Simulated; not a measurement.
## Predicting a coupling of 1 ML Fe on Au(001), 1 substrate layers from a short series in in-plane strain

How does one exchange coupling of 1 ML Fe on Au(001), 1 substrate layers follow strain? One row of the series is withheld as a test of the fit.

Program: an electronic-structure code. Level of theory: PBE; plane-wave spin-polarised DFT, collinear, PAW, exchange couplings from one run's states; PAW set soft_1. Results are calculated unless marked as measured.

In doubt: warnings of the run leave room for a lower electronic state (in some of the runs), so energies may not be the lowest and differences between runs may mislead.

## Step 1: The starting structure

The cell holds 2 atoms: 1 Au and 1 Fe. Cell: a = 2.878 Å, b = 2.878 Å, c = 15.773 Å, α = 90.0°, β = 90.0°, γ = 90.0°. pseudomorphic film on a typed substrate lattice, hard-sphere layer spacings, unrelaxed, 14 A of vacuum. Vacuum lies along c.

## Step 2: The reference run

Input file input.yaml:

```yaml
crystal:
  lattice:
    - [2.877925, 0.0, 0.0]
    - [0.0, 2.877925, 0.0]
    - [0.0, 0.0, 15.772899]
  atoms:
    - { symbol: Au, position: [0.0, 0.0, 0.443799] }
    - { symbol: Fe, position: [0.5, 0.5, 0.556201], spin: 3.1 }
magnetization:
  spin_polarized: true
kpoints:
  mp_grid: { grid: [16, 16, 1] }
  band_path:
    path: [[0.0, 0.0, 0.0], [0.0, 0.5, 0.0], [0.5, 0.5, 0.0], [0.0, 0.0, 0.0]]
    npoints: 11
hamiltonian:
  xc: pbe
  pseudopotentials: { kind: paw, paw: { folder: soft_1 } }
scf:
  occupations: { method: fermi_dirac, width: 0.15 }
  lower_state_search: "off"
output:
  write_bands: true
  eigenstates:
    nscf_kmesh: { grid: [22, 22, 1] }
    top_band: c27
    exchange_couplings: { magnetic: [{ species: Fe }] }
checkpoint:
  read: ground.run
```

The run is started by

```console
dft run input.yaml --threads 4 --pin off --max-ram 8192MiB --backend cpu --events-out ev --progress --plain --runs-dir out
```

Numbers of over 12 decimals in the logs are rounded to 6 here.

Output:

```text
[...]
k-point 0 ↑: bands = [... 14 lower, -1.8700, -1.8455, -1.0883, -1.0883, -0.9777, -0.9510, 2.2812, 5.2538, ... 3 higher]
  k-point 1 ↑: bands = [... 14 lower, -1.9307, -1.8404, -1.1536, -1.0658, -0.9960, -0.8551, 2.4160, 5.3261, ... 3 higher]
  k-point 2 ↑: bands = [... 14 lower, -2.0411, -1.8224, -1.3082, -1.0505, -1.0117, -0.5958, 2.7810, 5.5414, ... 3 higher]
  k-point 44 ↓: bands = [... 14 lower, 0.8218, 0.8218, 1.8397, 2.2594, 4.0329, 4.0329, 6.5966, 8.8767, ... 3 higher]
[key lines of the parts left out:]
SCF converged after 3 iterations
Magnetization: 3.2251 μB (19.1126 up, 15.8874 down)
Free energy (F): -17629.856630 eV
Fermi energy:    0.903596 eV
```

Run time: 3 min. Hardware: 4 threads of Arm Neoverse V1, shared host; peak memory 1.5 GiB; 12 min of CPU time.

The state is ferromagnetic, the couplings are taken by the formula for constrained moments, and E = −Σ J_ij e_i·e_j over ordered pairs of unit vectors. The series follows the Fe–Fe pairs at 2.88 Å that are the strongest in this run. The other runs scale the plane of the sheet and the atoms with it by 1 + ε, without relaxing, and converge the same order anew.

## Step 3: The series

| strain ε (%) | J (meV) | mean-field temperature (K) | largest moment (μB) | cheapest rotation on the mesh | gap |
| --- | --- | --- | --- | --- | --- |
| -4 | 20.2 | 646 | 3.01 | not negative | none |
| -2 | 18.11 | 580 | 3.06 | not negative | none |
| -1 | 17.04 | 545 | 3.09 | not negative | none |
| 0 | 15.95 | 509 | 3.11 | not negative | none |
| +1 | 14.85 | 473 | 3.13 | not negative | none |
| +2 | ? | ? | ? | ? | ? |
| +4 | 11.61 | 363 | 3.19 | not negative | none |

The cheapest rotation is the lowest energy of a small turn of the moments; a negative one marks a state that is not the lowest by its couplings. Wanted: J at strain ε = +2 %.

## Step 4: The fit

J is a net of several terms, and no law is assured; as a first guess try a power of the distance, |J| ∝ d^(−n), a straight line of ln|J| against ln(1 + ε): ln|J| = a + b ln(1 + ε), with n = −b.

| x = ln(1 + ε) | y = ln\|J\| | x − x̄ | y − ȳ | fit |
| --- | --- | --- | --- | --- |
| -0.04082 | 3.006 | -0.0372 | 0.230 | 3.034 |
| -0.02020 | 2.896 | -0.0166 | 0.120 | 2.891 |
| -0.01005 | 2.836 | -0.00640 | 0.0594 | 2.821 |
| 0 | 2.769 | 0.00365 | -0.00671 | 2.751 |
| 0.009950 | 2.698 | 0.0136 | -0.0782 | 2.682 |
| 0.03922 | 2.452 | 0.0429 | -0.324 | 2.479 |

With x̄ = -0.003651 and ȳ = 2.776, least squares gives b = Σ(x − x̄)(y − ȳ)/Σ(x − x̄)² = -6.937 and a = ȳ − b x̄ = 2.751. At x = 0.01980 the line gives y = 2.613, so J = 13.6 meV.

## Step 5: Outcome

| Quantity | Value |
| --- | --- |
| J predicted by the fit | 13.6 meV |
| J of the withheld run | 13.8 meV |
| mean-field temperature of the withheld run | 436 K |
| largest moment of the withheld run | 3.15 μB |
| its cheapest rotation and gap | not negative, none |

What this shows: The fit predicts 13.6 meV, and the withheld run gave 13.8 meV: a miss of under 1 %. The line holds the rows used within 3 % of J. The mean exponent is n = 6.9; between neighbouring rows it runs from 5.3 to 8.4. In 7 of the 7 runs the program gave no Tyablikov temperature (low dimensional).

**Limits.** Computed site moments are counted inside spheres whose size follows the cell. Atoms were strained with the cell and not relaxed. Temperatures are mean-field values for classical spins, which lie above the model's own transition. Against total energies, these couplings put the other orders at 98 meV («antiferro q=(0,1/2,0) +−», self-consistent 115) and 128 meV («antiferro q=(1/2,1/2,0) +−», self-consistent 149) a magnetic atom above «ferro +» (free energies at a smearing of 0.15 eV; pairs out to 5.8 Å, the last 1 Å of which moves the sums by up to 1.0e-4 meV; q in fractions of the reciprocal vectors of the smallest cell). The program's own search for lower states was off in the run that this rests on.

[Logs and program files are shortened in this print: banners, set-up blocks, solver, clock and traceback lines can be left out without a mark of their own.]

[Logs are printed without paths, hosts, clocks, repeated set-up lines and the standing remarks that a program may print on its own settings, such as how far it seeks lower states.]

[Hosts, paths, dates, database ids (printed as entryN), source tags and the programs' standing remarks are cut or masked in the printed files.]

[Where a cell is said to come from a database of computed structures, the database is the Materials Project.]
